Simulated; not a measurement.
## What other settings do to the phonons of MoS2 monolayer (1T)

Wanted: the effect of changed and faulty phonon settings on MoS2 monolayer (1T).

Calculated with an electronic-structure code; DFT PBEsol, scalar-relativistic, plane waves, PAW; PAW set soft_1.

This is a report of a sequence of runs, with most program output left out.

### 1. The starting structure

The cell holds 3 atoms: 1 Mo and 2 S. Cell: a = 3.113 Å, b = 3.113 Å, c = 29.504 Å, α = 90.0°, β = 90.0°, γ = 120.0°. It derives from MoS2. Vacuum lies along c.

### 2. Modes at Γ

The cell comes from relaxations at this level that are not shown. The zone centre comes first: it holds the modes that light can see, as far as symmetry allows. No field response is asked, since the mesh shows no gap.

input.yaml reads:

```yaml
crystal:
  lattice:
    - [3.1127453568, 0.0, 0.0]
    - [-1.5563726784, 2.6957165545, 0.0]
    - [0.0, 0.0, 29.504]
  atoms:
    - { symbol: Mo, position: [0.0, 0.0, 0.3389370933] }
    - { symbol: S, position: [0.3333333333, 0.6666666667, 0.3933579843] }
    - { symbol: S, position: [0.6666666667, 0.3333333333, 0.2845162023] }
  periodic: [true, true, false]
kpoints:
  mp_grid: { grid: [18, 18, 1] }
hamiltonian:
  xc: pbesol
  pseudopotentials: { kind: paw, paw: { folder: soft_1 }, xc_functional: pbe }
scf:
  occupations: { method: methfessel_paxton, width: 0.2 }
output:
  eigenvalues: true
phonons:
  method: dfpt
```

Command:

```
$ dft run input.yaml --threads 4 --pin off --max-ram 16384MiB --backend cpu --events-out ev --progress --plain --runs-dir out
```

It took 98 s on 4 threads of Arm Neoverse V1, shared host; peak memory 1.5 GiB.

This step gave:

```
gap on the k-mesh                                       : 0 eV
sum-rule residual before enforcement                    : 1.25e-5 eV/Å²
point group                                             : -3m
area per atom                                           : 2.797 Å²
highest optical mode at the zone centre (no LO-TO term) : 402.0 cm⁻¹
lowest optical zone-centre mode                         : 240.2 cm⁻¹
```

Patterns of degenerate modes are one choice out of their space. Modes at Γ, with each element's share of the kinetic energy:

```csv
mode,frequency (cm⁻¹),symmetry,Mo %,S %
1,0.0,acoustic,60,40
2,0.0,acoustic,60,40
3,0.0,acoustic,60,40
4,240.2,Eu,40,60
5,240.2,Eu,40,60
6,265.6,Eg,0,100
7,265.6,Eg,0,100
8,364.1,A1g,0,100
9,402.0,A2u,40,60
```

Displacements in mode 5 (240.2 cm⁻¹), the largest set to 1:
```
Mo1  0.00  0.67  0.00
S2   0.00 -1.00  0.00
S3   0.00 -1.00  0.00
```

Displacements in mode 9 (402.0 cm⁻¹), the largest set to 1:
```
Mo1  0.00  0.00  0.67
S2   0.00  0.00 -1.00
S3   0.00  0.00 -1.00
```

Before it was imposed, the acoustic sum rule was missed by 1.2e-5 eV/Å². Small misses are needed for a sound result but don't prove that mesh and cutoff are converged. The lowest optical mode is real, 240 cm⁻¹.

### 3. Phonons on a q mesh

Stability and thermal properties need the whole zone. Linear response on a 6×6×1 q mesh gives force constants as far as a supercell of that size would.

input.yaml: that of step 2 with these lines changed.

```diff
@@ -21 +21,10 @@
   method: dfpt
+  qmesh: [6, 6, 1]
+  temperatures: { t_max: 1000, t_step: 50 }
+  qpath:
+    path:
+      - [0.0, 0.0, 0.0]
+      - [0.5, 0.0, 0.0]
+      - [0.33333333, 0.33333333, 0.0]
+      - [0.0, 0.0, 0.0]
+    npoints: 10
```

The job ended after 23 min (4 threads; peak memory 2.9 GiB; 1.5 h of CPU time).

This step gave:

```yaml
sum_rule_residual_before_enforcement: 1.45e-5 eV/Å²
lowest_frequency_on_the_path: -288.9 cm⁻¹
highest_frequency_on_the_path_or_at_a_solved_wavevector: 402.2 cm⁻¹
lowest_mode_on_the_q_mesh_acoustic_modes_at_gamma_apart: -288.9 cm⁻¹
```

Frequencies (cm⁻¹) solved at each irreducible wavevector; negative means imaginary. Frequencies by wavevector, by row:

```csv
q in reciprocal lattice units,star,mode 1,mode 2,mode 3,mode 4,mode 5,mode 6,mode 7,mode 8,mode 9
0 0 0,1,0,0,0,240.2,240.2,265.6,265.6,364.1,402
0 0.1667 0,6,43.5,82.8,111.7,245.4,278.6,283.3,301.8,365.1,397
0 0.3333 0,6,53.1,118,121.4,264.7,288.2,312.6,323.6,353.9,378.4
0 -0.5 0,3,-288.9,67.7,153.4,272.7,285.9,318.1,328.9,343.7,371.1
0.1667 0.1667 0,6,95.2,119.2,127.5,250.1,277.9,307.6,317.6,362.4,367.3
0.1667 0.3333 0,12,-203.1,86,142.5,270.2,294.1,319.8,334.2,339.7,359.4
0.3333 0.3333 0,2,-162.5,-162.5,146.6,298.7,298.7,320.2,327.9,336.8,336.8
```

Symmetry leaves 7 wavevectors to solve. The lowest mode among them, the acoustic zeros apart, lies at q = (0, -0.5, 0) and is imaginary, 288.9i cm⁻¹, so the energy falls along it.

### 4. Test: Anderson mixing at beta 1.5

The change under test: Anderson mixing at beta 1.5. Strong mixing can keep the SCF from settling. Against the base run the input also has no q mesh and a cap on SCF iterations.

This step: DFT PBEsol, scalar-relativistic, plane waves, PAW.

input.yaml, the sections that differ from step 3:

```yaml
scf:
  occupations: { method: methfessel_paxton, width: 0.2 }
  max_iter: 90
  mixing: { algorithm: anderson, beta: 1.5, ndim: 1, preconditioner: none }
phonons:
  method: dfpt
# crystal, kpoints, hamiltonian, output: as in step 3
```

Run time: 0.03 s. Hardware: 4 threads; peak memory 0.033 GiB.

The input was rejected at the start.

The program's message: “Error: invalid value for `scf.mixing.beta`: must be finite and in (0, 1]; got 1.5”

The fault put into the input: mixing far too strong.

### 5. Test: response accuracy low

The change under test: response accuracy low. The key sets when the response loops end. Against the base run the input also has a 2×2×1 q mesh.

This step: DFT PBEsol, scalar-relativistic, plane waves, PAW; PAW set soft_1.

input.yaml, the sections that differ from step 4:

```yaml
scf:
  occupations: { method: methfessel_paxton, width: 0.2 }
phonons:
  method: dfpt
  qmesh: [2, 2, 1]
  temperatures: { t_max: 1000, t_step: 50 }
  qpath:
    path:
      - [0.0, 0.0, 0.0]
      - [0.5, 0.0, 0.0]
      - [0.33333333, 0.33333333, 0.0]
      - [0.0, 0.0, 0.0]
    npoints: 10
  response_accuracy: low
# crystal, kpoints, hamiltonian, output: as in step 4
```

Elapsed: 2.5 min, on 4 threads; peak memory 1.3 GiB.

Numbers from this step:

```
sum-rule residual before enforcement                    : 1.88e-4 eV/Å²
highest frequency on the path or at a solved wavevector : 402 cm⁻¹
```

Frequencies (cm⁻¹) solved at each irreducible wavevector; negative means imaginary. Frequencies by wavevector, by row:

```csv
q in reciprocal lattice units,star,mode 1,mode 2,mode 3,mode 4,mode 5,mode 6,mode 7,mode 8,mode 9
0 0 0,1,0,0,0,240.2,240.2,265.6,265.6,364.1,402
0 -0.5 0,3,-288.9,67.7,153.4,272.7,285.9,318.1,328.9,343.7,371.1
```

Patterns of degenerate modes are one choice out of their space. The modes at Γ (shares of kinetic energy by element, %):

```csv
mode,frequency (cm⁻¹),symmetry,Mo %,S %
1,0.0,acoustic,60,40
2,0.0,acoustic,60,40
3,0.0,acoustic,60,40
4,240.2,Eu,40,60
5,240.2,Eu,40,60
6,265.6,Eg,0,100
7,265.6,Eg,0,100
8,364.1,A1g,0,100
9,402.0,A2u,40,60
```

With response accuracy low the modes at Γ move by less than 0.1 cm⁻¹.

### 6. Summary of results

| Item | Value |
| --- | --- |
| highest optical mode at the zone centre (no LO-TO term), base | 402 cm⁻¹ |
| lowest optical zone-centre mode, base | 240 cm⁻¹ |
| highest optical mode at the zone centre (no LO-TO term), response accuracy low | 402 cm⁻¹ |
| lowest optical zone-centre mode, response accuracy low | 240 cm⁻¹ |

**Reading.** With Anderson mixing at beta 1.5 the run was refused at the start: mixing far too strong. With response accuracy low the modes at Γ move by less than 0.1 cm⁻¹. The base run itself has imaginary modes: it ran to its end, but the structure is not a minimum. With no gap, or one that is small against the smearing, the frequencies hang on the k mesh and the smearing, most of all near Kohn anomalies. In a sheet or slab the interpolated bending branch near Γ is rough, since the rotational sum rule isn't imposed. A semilocal functional can close a gap that the real compound would have, so the metallic treatment may be an artefact of the level. The PAW files were made for PBE and serve the other functionals too. The starting cell was built on a prototype and not taken from a measurement. These are harmonic frequencies at zero temperature: anharmonic shifts, linewidths and thermal expansion are left out.

[Logs are printed without paths, hosts, clocks, repeated set-up lines and the standing remarks that a program may print on its own settings, such as how far it seeks lower states.]

[Hosts, paths, dates, database ids (printed as entryN), source tags and the programs' standing remarks are cut or masked in the printed files.]
